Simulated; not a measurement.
# Stack of 2H-MoSeTe under VSi2P4, upper layer turned by 180° in a perpendicular field, part 2 of 3

What dipole does a perpendicular field induce in the stack of 2H-MoSeTe under VSi2P4, upper layer turned by 180°? A positive field points along +c.

Plane-wave DFT, PBE+U-D3(BJ), built-in PAW.

So far. Step 2 (Relaxation): The lattice constant a goes from 3.457 to 3.442 Å.

## 3. Single point, field 0

A sawtooth potential applies the field, turning back in the middle of the vacuum. With the dipole correction the typed value is the field outside the slab. The induced dipole is small, so the SCF threshold is tight.

The cell differs from the one that the last finished run ended in (c 61.029 → 34.288 Å).

Contents of input.yaml:

```yaml
crystal:
  lattice:
    - [3.4416427914, 0.0, 0.0]
    - [-1.7208213957, 2.9805500881, 0.0]
    - [0.0, 0.0, 34.2884162512]
  atoms:
    - { symbol: Te, position: [0.3333333333, 0.6666666667, 0.2624793147] }
    - { symbol: Mo, position: [0.0, 0.0, 0.316529682] }
    - { symbol: Se, position: [0.3333333333, 0.6666666667, 0.3632655175] }
    - { symbol: P, position: [0.3333333333, 0.6666666667, 0.4675303401] }
    - { symbol: Si, position: [0.0, 0.0, 0.4976943996], spin: 0.01 }
    - { symbol: P, position: [0.0, 0.0, 0.5628727089], spin: -0.08 }
    - { symbol: V, position: [0.3333333333, 0.6666666667, 0.6024774638], spin: 1.03 }
    - { symbol: P, position: [0.0, 0.0, 0.642112476], spin: -0.09 }
    - { symbol: Si, position: [0.0, 0.0, 0.7073395618], spin: 0.01 }
    - { symbol: P, position: [0.3333333333, 0.6666666667, 0.7375206853] }
magnetization:
  spin_polarized: true
kpoints:
  mp_grid: { grid: [18, 18, 1] }
  band_path:
    path: [[0, 0, 0], [0.5, 0, 0], [0.33333333, 0.33333333, 0], [0, 0, 0]]
    npoints: 16
hamiltonian:
  xc: pbe
  dispersion: d3bj
  hubbard: { sites: [{ species: V, l: d, u_eff: 3.0 }] }
scf:
  occupations: { method: fermi_dirac, width: 0.02585 }
  convergence: { dr2_threshold: 1.0e-10 }
efield:
  axis: 3
  dipole_correction: true
  ramp_position: 0.97
  ramp_width: 0.06
  amplitude: 0
output:
  dos: { projected: true, e_range: [-6, 5] }
  bader: true
  write_potential: true
  write_density: true
  volumetric_format: npy
  elf: true
```

Run with:

```
$ dft run input.yaml --threads 4 --pin off --max-ram 12288MiB --backend cpu --events-out ev --progress --plain --runs-dir out
```

Numbers of over 12 decimals in the logs are rounded to 6 here.

Output:

```text
[...]
Crystal: 10 atoms, lattice volume = 351.730 Å³
Basis set: ecut = 420 eV, 6835 PW (Γ)
Bands: 55, of which v1, the nominal top of the filled ones, is band 44 counted from 1 (43 counted from 0)
Symmetry: 6 space group operations
k-points: 37 of 324 (time reversal used)
[...]
Starting moments: Σ|m| = 1.22 μB on 5 of 10 sites
[...]
SCF iter   1: F=—  HF=-24618.068816 eV  |F-HF|=—  |Δ(HF+E_count)|=         —  Δρ=2.63e-2 (↑2.43e-2 ↓2.63e-2)  dr2=1.09e2  dr2_m=6.89e-2  M=0.425 μB ∫|m|=1.163 μB  β_m=0.30  ethr=3.10e-3  p=0.000 e·Å  D=5.01e-7 V/Å  ΔV_dip=-0.00 eV  dr2_dipole=4.45e1  V_vac-E_F(+/−)=6.26/6.26 eV  ⟨swp⟩=9.3  Hψ=20118  notcnv=0  defer=9
efield: sawtooth ramp at fractional position 0.9700 (set: `efield.ramp_position`, or a place that a band, a saddle search or an elastic batch's reference lends), width 0.0600; the density the first Hamiltonian is built on has a dipole p = 0.000 e·Å; the dipole correction subtracts the counter field D = 5.01e-7 V/Å, which shifts the + side's vacuum level by -0.00 eV against the − side's; the planar-averaged density in the ramp window peaks in size at 3.1e-6 e/Å³
[...]
SCF iter   2: F=—  HF=-24616.521225 eV  |F-HF|=—  |Δ(HF+E_count)|=    1.55e0  Δρ=1.79e-2 (↑1.79e-2 ↓1.56e-2)  dr2=6.13e0  dr2_m=3.51e-2  M=0.845 μB ∫|m|=1.231 μB  β_m=0.30  ethr=3.10e-3  p=0.000 e·Å  D=4.66e-7 V/Å  ΔV_dip=-0.00 eV  dr2_dipole=6.35e-1  V_vac-E_F(+/−)=6.59/6.59 eV  ⟨swp⟩=2.9  Hψ=7813  notcnv=0  defer=246  κ⁻¹=1.0e0(r=1)
[...]
SCF iter  10: F=—  HF=-24615.680007 eV  |F-HF|=—  |Δ(HF+E_count)|=   1.25e-3  Δρ=6.17e-4 (↑6.17e-4 ↓3.21e-4)  dr2=1.05e-2  dr2_m=4.62e-4  M=1.003 μB ∫|m|=1.704 μB  β_m=1.20  ethr=7.71e-5  p=-0.047 e·Å  D=-2.40e-2 V/Å  ΔV_dip=0.82 eV  dr2_dipole=4.24e-3  V_vac-E_F(+/−)=5.45/4.63 eV  ⟨swp⟩=2.7  Hψ=5659  notcnv=0  defer=301
[...]
spin-set hold released at iteration 10 (site moments contracting): the magnetisation degrees of freedom join the quasi-Newton model from the next iteration; the mixer history was flushed
SCF iter  11: F=—  HF=-24615.696189 eV  |F-HF|=—  |Δ(HF+E_count)|=   1.62e-2  Δρ=1.17e-3 (↑1.17e-3 ↓6.94e-4)  dr2=1.33e-1  dr2_m=3.53e-4  M=1.007 μB ∫|m|=1.674 μB  β_m=1.20  ethr=1.21e-5  p=-0.085 e·Å  D=-4.39e-2 V/Å  ΔV_dip=1.50 eV  dr2_dipole=7.11e-2  V_vac-E_F(+/−)=5.59/4.09 eV  ⟨swp⟩=4.4  Hψ=7816  notcnv=0  defer=345  κ⁻¹=1.0e0(r=1)
density mixer auto → broyden: no gap read (density of states about μ 0.35 of a free-electron gas's, 52 screened modes)
SCF iter  12: F=—  HF=-24615.682693 eV  |F-HF|=—  |Δ(HF+E_count)|=   1.35e-2  Δρ=5.24e-4 (↑5.24e-4 ↓2.66e-4)  dr2=6.39e-3  dr2_m=8.83e-5  M=1.003 μB ∫|m|=1.683 μB  β_m=1.20  ethr=1.21e-5  p=-0.054 e·Å  D=-2.77e-2 V/Å  ΔV_dip=0.95 eV  dr2_dipole=5.19e-4  V_vac-E_F(+/−)=5.47/4.52 eV  ⟨swp⟩=3.4  Hψ=6109  notcnv=0  defer=362  κ⁻¹=1.2e-2(r=2)
[...]
SCF iter  39: F=-24615.690864 eV  HF=-24615.690864 eV  |F-HF|=7.28e-11  |Δ(HF+E_count)|=  3.64e-11  Δρ=3.35e-8 (↑1.95e-8 ↓3.35e-8)  dr2=8.83e-12  dr2_m=5.56e-13  M=1.001 μB ∫|m|=1.595 μB  ethr=1.00e-12  p=-0.047 e·Å  D=-2.43e-2 V/Å  ΔV_dip=0.83 eV  dr2_dipole=8.79e-13  V_vac-E_F(+/−)=5.40/4.56 eV  ⟨swp⟩=1.1  Hψ=8309  notcnv=0
SCF 1 converged in 39 iterations: F = -24615.690864 eV  dr2 = 8.83e-12
[...]
this state was not tested for a lower state beside it, because the mixer in use, unlike msr1, does not test its closes by its own steps (another_mixer; see scf.mixing.algorithm and scf.lower_state_search)
NSCF: frozen V_eff on 49 k-points
efield: sawtooth ramp at fractional position 0.9700 (kept from the solve that this one continues, or follows in the run), width 0.0600; the density the first Hamiltonian is built on has a dipole p = -0.047 e·Å; the dipole correction subtracts the counter field D = -2.43e-2 V/Å, which shifts the + side's vacuum level by +0.83 eV against the − side's; the planar-averaged density in the ramp window peaks in size at 3.0e-6 e/Å³
SCF converged after 39 iterations
an eigenvalue changed by more than its tolerance at an iteration that met the thresholds in force, so the SCF went on 1 time: the last check found none over its tolerance
Magnetization: 1.0012 μB (44.0006 up, 42.9994 down)
Absolute magnetization: 1.5957 μB (∫|ρ↑−ρ↓|, with the PAW one-centre terms)
[...]
Per-site moments (μB) at R_I (Å): [(0.000116875, 1.120834), (-0.00244958, 1.052991), (-0.000823632, 1.052991), (-0.00478781, 0.924040), (0.00627203, 0.921880), (-0.084251, 0.921880), (1.027837, 0.992782), (-0.084891, 0.922570), (0.00633793, 0.922570), (-0.00492404, 0.924151)]
Free energy (F): -24615.690864 eV
[...]
Internal energy: -24615.690015 eV  (E = F + TS)
E sigma→0 (E₀):  -24615.690439 eV
Entropy (-TS):   -0.000849 eV (-0.085 meV/atom)
Fermi energy:    2.990422 eV
Dipole field:    D = -0.024287 V/Å  (p = -0.047208 e·Å, saw-weighted, corrected)
Work function:   Φ+ = 5.3956 eV   Φ− = 4.5628 eV
Levels:          The Fermi level and band energies are counted from a zero that moves with the ramp; work functions are not
[...]
--- Band table (eV; the first three rows and the last of 74) ---
  k-point 0 ↑: bands = [... 40 lower, 2.1827, 2.3576, 2.3576, 2.9633, 5.5280, 5.5280, 5.6372, 5.6372, ... 7 higher]
  k-point 1 ↑: bands = [... 40 lower, 2.1746, 2.2963, 2.3110, 2.9526, 5.3941, 5.5224, 5.5505, 5.6635, ... 7 higher]
  k-point 2 ↑: bands = [... 40 lower, 2.1217, 2.1471, 2.2661, 2.8815, 5.1075, 5.2580, 5.3268, 5.4954, ... 7 higher]
  k-point 36 ↓: bands = [... 40 lower, 1.5545, 2.1614, 2.7509, 4.0006, 4.2538, 4.6847, 4.9944, 5.1015, ... 7 higher]
Occupation matrices written to <dir>
--- Bader charges: 10 sites ---
  site symbol  charge [e]  shift [e]    m [muB]
     0     Te     -0.2901     0.0003     0.0001
     1     Mo      0.8021     0.0008    -0.0031
     2     Se     -0.5121     0.0005    -0.0015
     3      P     -1.4251     0.0179    -0.0085
     4     Si      1.9284     0.0251     0.0064
     5      P     -1.1309     0.0083    -0.0757
     6      V      1.2555     0.0023     1.1631
     7      P     -1.1303     0.0083    -0.0770
     8     Si      1.9290     0.0253     0.0065
     9      P     -1.4266     0.0182    -0.0089
  estimated error of the sums over rays = 7.5e-4 e
```

Elapsed: 3.2 min, on 4 threads of Arm Neoverse V1, shared host; peak memory 2.2 GiB; 12 min of CPU time.

The column dr2 measures how far the density is from self-consistency, as an energy; F and HF (Harris–Foulkes) agree once it is small.

Numbers from this step:

* energy at zero smearing: -24615.6904 eV
* total moment: 1.001 μB
* work function, upper face: 5.396 eV
* work function, lower face: 4.563 eV
* dipole along the normal: -0.04721 e·Å
* step between the vacuum levels: 0.8327 eV

Running mean over a fixed 2.7 Å (it still follows the layers) of the planar mean; the ramp of the sawtooth is left out. Electron's electrostatic potential energy less the Fermi level against z:

| z (Å) | electron's electrostatic potential energy less the Fermi level (eV) |
| --- | --- |
| 4 | 4.56 |
| 5 | 4.56 |
| 6 | 4.47 |
| 7 | 3.12 |
| 8 | 0.775 |
| 9 | -2.72 |
| 10 | -7.21 |
| 11 | -8.55 |
| 12 | -6.62 |
| 13 | -0.699 |
| 14 | 2.17 |
| 15 | -0.837 |
| 16 | -6.54 |
| 17 | -7.44 |
| 18 | -5.16 |
| 19 | -4.54 |
| 20 | -7.47 |
| 21 | -7.83 |
| 22 | -5.33 |
| 23 | -4.86 |
| 24 | -6.31 |
| 25 | -7.62 |
| 26 | -2.53 |
| 27 | 3.49 |
| 28 | 5.28 |
| 29 | 5.39 |
| 30 | 5.40 |
| 31 | 5.40 |

The density of states has structure finer than the step of the table below, so its rows give means over 0.2 eV, whole bins alone (the curve runs from -6 to 1.99 eV). Peaks (eV: height): total -3.74: 16.6, -2.17: 16.3, -1.56: 13.1, -1.48: 17.5, -1.20: 13.0, -1.12: 14.8, 1.97: 14.0; up -5.04: 6.15, -3.74: 11.1, -2.58: 7.01, -2.17: 12.3, -1.78: 6.62, -1.56: 9.65, -1.20: 9.29; down -4.95: 6.57, -4.70: 5.85, -3.71: 5.69, -2.14: 7.25, -1.48: 9.83, -1.12: 8.35, 1.97: 8.40.

Density of states against energy, zero at the Fermi level; means over each step; values in states/eV a cell:

| energy (eV) | total | up | down |
| --- | --- | --- | --- |
| -5.8 | 0.477 | 0.239 | 0.239 |
| -5.6 | 1.20 | 0.598 | 0.597 |
| -5.4 | 2.28 | 1.17 | 1.12 |
| -5.2 | 4.54 | 2.76 | 1.77 |
| -5.0 | 7.83 | 3.61 | 4.23 |
| -4.8 | 5.87 | 3.08 | 2.79 |
| -4.6 | 7.42 | 3.62 | 3.80 |
| -4.4 | 3.24 | 1.57 | 1.67 |
| -4.2 | 3.67 | 2.16 | 1.50 |
| -4.0 | 6.76 | 3.17 | 3.59 |
| -3.8 | 7.31 | 3.92 | 3.39 |
| -3.6 | 5.30 | 2.79 | 2.51 |
| -3.4 | 6.21 | 3.07 | 3.15 |
| -3.2 | 5.55 | 3.04 | 2.50 |
| -3.0 | 7.54 | 3.76 | 3.78 |
| -2.8 | 8.13 | 4.11 | 4.02 |
| -2.6 | 8.06 | 4.18 | 3.87 |
| -2.4 | 6.83 | 3.58 | 3.25 |
| -2.2 | 10.3 | 5.43 | 4.84 |
| -2.0 | 6.58 | 3.63 | 2.96 |
| -1.8 | 7.44 | 4.25 | 3.19 |
| -1.6 | 9.50 | 6.03 | 3.47 |
| -1.4 | 9.81 | 4.54 | 5.27 |
| -1.2 | 10.7 | 5.77 | 4.95 |
| -1.0 | 9.74 | 4.53 | 5.22 |
| -0.8 | 5.81 | 3.48 | 2.33 |
| -0.6 | 5.49 | 2.56 | 2.93 |
| -0.4 | 3.37 | 1.44 | 1.93 |
| -0.2 | 1.24 | 0.451 | 0.793 |
| 0.0 | 0.391 | 0.299 | 0.0926 |
| 0.2 | 0.441 | 0.441 | 0 |
| 0.4 | 0.645 | 0.616 | 0.0291 |
| 0.6 | 1.37 | 0.857 | 0.518 |
| 0.8 | 1.40 | 0.595 | 0.803 |
| 1.0 | 2.78 | 1.27 | 1.51 |
| 1.2 | 5.26 | 3.05 | 2.21 |
| 1.4 | 7.49 | 4.04 | 3.44 |
| 1.6 | 5.38 | 3.15 | 2.24 |
| 1.8 | 7.78 | 4.00 | 3.78 |

Projected DOS per atom over height of the atomic layer and energy from the Fermi level. Layers: Te Mo Se P Si P V P Si P from below.

Values in states/eV, 22 rows by 10 columns, each cell a mean:
```
0.69 2.73 0.58 0.44 0.53 0.26 1.22 0.28 0.48 0.42
0.80 2.85 0.40 0.16 0.17 0.17 0.86 0.17 0.11 0.12
0.17 0.73 0.08 0.11 0.12 0.19 2.07 0.19 0.10 0.10
0.00 0.00 0.00 0.04 0.04 0.07 1.01 0.07 0.04 0.04
0.00 0.00 0.00 0.01 0.01 0.02 0.57 0.03 0.01 0.01
0.00 0.14 0.11 0.03 0.00 0.03 0.17 0.02 0.00 0.01
0.27 1.47 0.48 0.08 0.01 0.12 0.22 0.09 0.01 0.03
0.46 1.54 0.65 0.27 0.06 0.59 1.19 0.61 0.06 0.28
0.79 1.34 0.49 1.13 0.20 1.37 2.31 1.38 0.19 1.06
1.24 1.40 0.76 0.85 0.25 0.91 1.82 1.01 0.26 1.16
1.09 0.74 0.64 0.50 0.24 0.79 1.22 0.76 0.30 0.87
0.88 1.18 0.97 1.26 0.39 0.75 0.72 0.74 0.39 1.05
0.46 0.97 0.71 0.84 0.52 0.93 0.64 0.93 0.55 0.85
0.83 1.36 1.29 0.80 0.52 0.59 0.53 0.57 0.50 0.73
0.71 0.66 0.78 0.62 0.40 0.52 0.45 0.50 0.41 0.62
1.11 1.16 1.47 0.52 0.36 0.49 0.38 0.47 0.34 0.46
0.53 0.45 0.67 0.64 0.46 0.74 0.48 0.81 0.47 0.56
0.36 0.37 0.53 0.29 0.28 0.44 0.22 0.45 0.28 0.28
0.97 1.15 1.47 0.42 0.41 0.66 0.26 0.63 0.40 0.41
0.93 0.60 0.48 0.67 0.67 0.73 0.24 0.71 0.66 0.60
0.59 0.28 0.23 0.20 0.17 0.05 0.02 0.05 0.15 0.16
0.13 0.05 0.04 0.08 0.07 0.02 0.01 0.02 0.07 0.08
```
Columns: height of the atomic layer (Å) from 9 to 25.3 (not evenly spaced); rows upwards: energy from the Fermi level (eV) from -5.96 to 1.96.

Projected DOS per atom, spin up over height of the atomic layer and energy from the Fermi level. Layers: Te Mo Se P Si P V P Si P from below.

Ten even steps from '_' (0.00 states/eV) to '@' (1.44 states/eV), each cell a mean:
```
::@@........==......
::@@..____..==..____
__::______..##..____
____________--______
____________--______
____________..______
__==..______________
..++::____..++..__..
::==..--__--@@--__--
====::--__::@@--..==
--::::..__--**::..::
::==----..::--::..--
..--::--..--::--..--
::====::..::::....::
::::::::..........::
--==++..............
....::::..::..::....
......____..__..____
--==++....::..::....
--::..::::::..::::::
::__________________
____________________
```
Columns: height of the atomic layer (Å) from 9 to 25.3 (not evenly spaced); rows upwards: energy from the Fermi level (eV) from -5.96 to 1.96.

Projected DOS per atom, spin down over height of the atomic layer and energy from the Fermi level. Layers: Te Mo Se P Si P V P Si P from below.

Ten even steps from '_' (0.00 states/eV) to '@' (1.44 states/eV), each cell a mean:
```
::@@::....__==__....
::@@..______..______
__::________**______
____________--______
____________________
____________________
__++..______..______
..++::____::::::____
::==..==__++****__--
====::::__------__--
--::::..__::..::..--
--==--==..::..::..--
..--::::..--..--..::
--====::..::......::
::::::::..........::
----++......__......
....::::..::..::....
............__......
----++....::__::....
--::..::::::__::::::
::__________________
____________________
```
Columns: height of the atomic layer (Å) from 9 to 25.3 (not evenly spaced); rows upwards: energy from the Fermi level (eV) from -5.96 to 1.96.

Deep bands are left out, so band numbers here count from the lowest band kept and differ from the log's. Electronic bands along the path, in eV, zero at the Fermi level; # counts the bands kept:

| point | up #18 | up #19 | up #20 | up #21 | down #17 | down #18 | down #19 | down #20 |
| --- | --- | --- | --- | --- | --- | --- | --- | --- |
| Γ | -0.63 | -0.63 | -0.03 | 2.54 | -0.18 | -0.18 | -0.10 | 1.75 |
| halfway | -1.18 | -1.12 | -0.70 | 1.33 | -0.91 | -0.89 | -0.68 | 1.17 |
| M | -0.78 | -0.78 | -0.66 | 0.60 | -0.78 | -0.66 | -0.63 | 0.47 |
| halfway | -1.11 | -0.84 | -0.38 | 0.30 | -1.48 | -1.04 | -0.38 | 0.93 |
| K | -0.83 | -0.65 | -0.24 | -0.01 | -1.44 | -0.83 | -0.24 | 1.01 |
| halfway | -1.09 | -1.09 | -0.59 | 1.21 | -1.15 | -0.99 | -0.59 | 1.17 |
| Γ | -0.63 | -0.63 | -0.03 | 2.54 | -0.18 | -0.18 | -0.10 | 1.75 |

Spin density in the ca plane at fractional y = 0.667, with atoms of Te and Se and P and V within 0.2 Å of it.

Values in units of 1e-2 e/Å³, 5 rows by 16 columns, each cell a mean:
```
 0.0  0.0  0.0  0.0  0.0  0.0  0.0  0.0  0.0  0.0  0.0  0.0  0.0  0.0 -0.1 -1.6
 0.0  0.0  0.0  0.0  0.0  0.0  0.0  0.0  0.0  0.0  0.0  0.0  0.0  0.0 -0.1 -0.9
 0.0  0.0  0.0  0.0  0.0  0.0  0.0  0.0  0.0  0.0  0.0 -0.1 -0.1 -0.1  0.0  1.4
 0.0  0.0  0.0  0.0  0.0  0.0  0.0  0.0  0.0  0.0  0.0 -0.2 -0.1 -0.2  0.1  2.0
 0.0  0.0  0.0  0.0  0.0  0.0  0.0  0.0  0.0  0.0  0.0  0.0  0.0 -0.1 -0.1  0.0
```
Columns run along c (16.0 Å, from fractional 0.11 to 0.57 of the cell), rows up along a (3.4 Å). Atoms in or near the plane, at fractional coordinates: Te at (0.26, 0.33), Se at (0.36, 0.33), P at (0.47, 0.33).

Valence density in the ca plane at fractional y = 0.667, with atoms of Te and Se and P and V within 0.2 Å of it. It is the smooth field of the valence electrons, not physical close to the nuclei.

Values in e/Å³, 5 rows by 16 columns, each cell a mean:
```
 0  0  0  0  0  0  0  0  0  0  0  0  0  0  0  0
 0  0  0  0  0  0  0  0  0  0  0  0  0  0  0  0
 0  0  4  3  0  1  7  0  0  1  1  0  0  0  5  1
 0  0  7  5  0  1 16  1  0  1  0  0  0  0  9  2
 0  0  1  1  0  0  1  0  0  0  1  0  0  0  1  0
```
Columns run along c (16.0 Å, from fractional 0.18 to 0.65 of the cell), rows up along a (3.4 Å). Atoms in or near the plane, at fractional coordinates: Te at (0.26, 0.33), Se at (0.36, 0.33), P at (0.47, 0.33), V at (0.60, 0.33).

Electrostatic potential energy in the ca plane at fractional y = 0.667, with atoms of Te and Se and P and V within 0.2 Å of it. With pseudopotentials it is smooth inside the atoms' cores, unlike the true potential.

Values in eV, 5 rows by 16 columns, each cell a mean:
```
  8   8   8   8   8   7   5   4  -1  -5   4   7   8   7   3  -3
  8   8   8   8   8   7   2  -4   0  -2   0   4   8   5  -1   0
  8   8   8   8   8   7  -6  -1  -4   1 -12  -8   7  -5 -21  -1
  8   8   8   8   8   7  -5   6  -5   0 -10  -9   7  -8 -23  -3
  8   8   8   8   8   7  -3  -9   0   1  -8  -1   7   2  -9   1
```
Columns run along c (16.0 Å, from fractional 0.06 to 0.52 of the cell; values clipped at the 3rd and 97th percentile), rows up along a (3.4 Å). Atoms in or near the plane, at fractional coordinates: Te at (0.26, 0.33), Se at (0.36, 0.33), P at (0.47, 0.33).

The work function of the upper face is 5.40 eV.

## 4. Atoms held, field 0.05 V/Å

input.yaml: that of step 3 with these lines changed.

```diff
@@ -35,6 +35,4 @@
   ramp_width: 0.06
-  amplitude: 0
+  amplitude: 0.05
 output:
-  dos: { projected: true, e_range: [-6, 5] }
-  bader: true
   write_potential: true
@@ -42,2 +40 @@
   volumetric_format: npy
-  elf: true
```

Output:

```text
[...]
Crystal: 10 atoms, lattice volume = 351.730 Å³
Basis set: ecut = 420 eV, 6835 PW (Γ)
Bands: 55, of which v1, the nominal top of the filled ones, is band 44 counted from 1 (43 counted from 0)
Symmetry: 6 space group operations
k-points: 37 of 324 (time reversal used)
[...]
Starting moments: Σ|m| = 1.22 μB on 5 of 10 sites
[...]
k-point 1 ↑: bands = [... 40 lower, 2.1808, 2.3069, 2.3216, 2.9373, 5.3748, 5.5293, 5.5295, 5.6730, ... 7 higher]
  k-point 2 ↑: bands = [... 40 lower, 2.1250, 2.1564, 2.2763, 2.8662, 5.0935, 5.2674, 5.3263, 5.4705, ... 7 higher]
  k-point 36 ↓: bands = [... 40 lower, 1.5635, 2.1712, 2.7273, 3.9781, 4.2574, 4.6899, 4.9757, 5.1087, ... 7 higher]
Occupation matrices written to <dir>
[key lines of the parts left out:]
SCF converged after 36 iterations
Magnetization: 1.0009 μB (44.0005 up, 42.9995 down)
Free energy (F): -24615.689780 eV
Fermi energy:    2.986249 eV
Dipole field:    D = 0.001952 V/Å  (p = 0.003795 e·Å, saw-weighted, corrected)
```

Elapsed: 2.7 min, on 4 threads; peak memory 2.2 GiB; 10 min of CPU time.

The dipole is 0.00380 e·Å, 0.0510 e·Å from its value without field, and the gap 0.045 eV.

## 5. Atoms held, field -0.05 V/Å

input.yaml: that of step 4 with these lines changed.

```diff
@@ -35,3 +35,3 @@
   ramp_width: 0.06
-  amplitude: 0.05
+  amplitude: -0.05
 output:
```

Output:

```text
[...]
Crystal: 10 atoms, lattice volume = 351.730 Å³
Basis set: ecut = 420 eV, 6835 PW (Γ)
Bands: 55, of which v1, the nominal top of the filled ones, is band 44 counted from 1 (43 counted from 0)
Symmetry: 6 space group operations
k-points: 37 of 324 (time reversal used)
[...]
Starting moments: Σ|m| = 1.22 μB on 5 of 10 sites
[...]
k-point 1 ↑: bands = [... 40 lower, 2.1699, 2.2877, 2.3026, 2.9664, 5.4102, 5.5173, 5.5686, 5.6560, ... 7 higher]
  k-point 2 ↑: bands = [... 40 lower, 2.1194, 2.1397, 2.2578, 2.8954, 5.1187, 5.2493, 5.3291, 5.5182, ... 7 higher]
  k-point 36 ↓: bands = [... 40 lower, 1.5464, 2.1532, 2.7717, 4.0201, 4.2524, 4.6803, 5.0111, 5.0962, ... 7 higher]
Occupation matrices written to <dir>
[key lines of the parts left out:]
SCF converged after 40 iterations
Magnetization: 1.0017 μB (44.0008 up, 42.9992 down)
Free energy (F): -24615.694505 eV
Fermi energy:    2.994667 eV
Dipole field:    D = -0.050657 V/Å  (p = -0.098466 e·Å, saw-weighted, corrected)
```

Wall time 2.8 min (4 threads); peak memory 2.2 GiB.

The dipole is -0.0985 e·Å, -0.0513 e·Å from its value without field.

(Part 2 of 3 ends here.)

[Logs are printed without paths, hosts, clocks, repeated set-up lines and the standing remarks that a program may print on its own settings, such as how far it seeks lower states.]

[Hosts, paths, dates, database ids (printed as entryN), source tags and the programs' standing remarks are cut or masked in the printed files.]

[Maps of the electrostatic potential energy from the program leave out the sawtooth potential of an applied field or a dipole correction, so their vacuum need not be flat; planar profiles and work functions include it.]
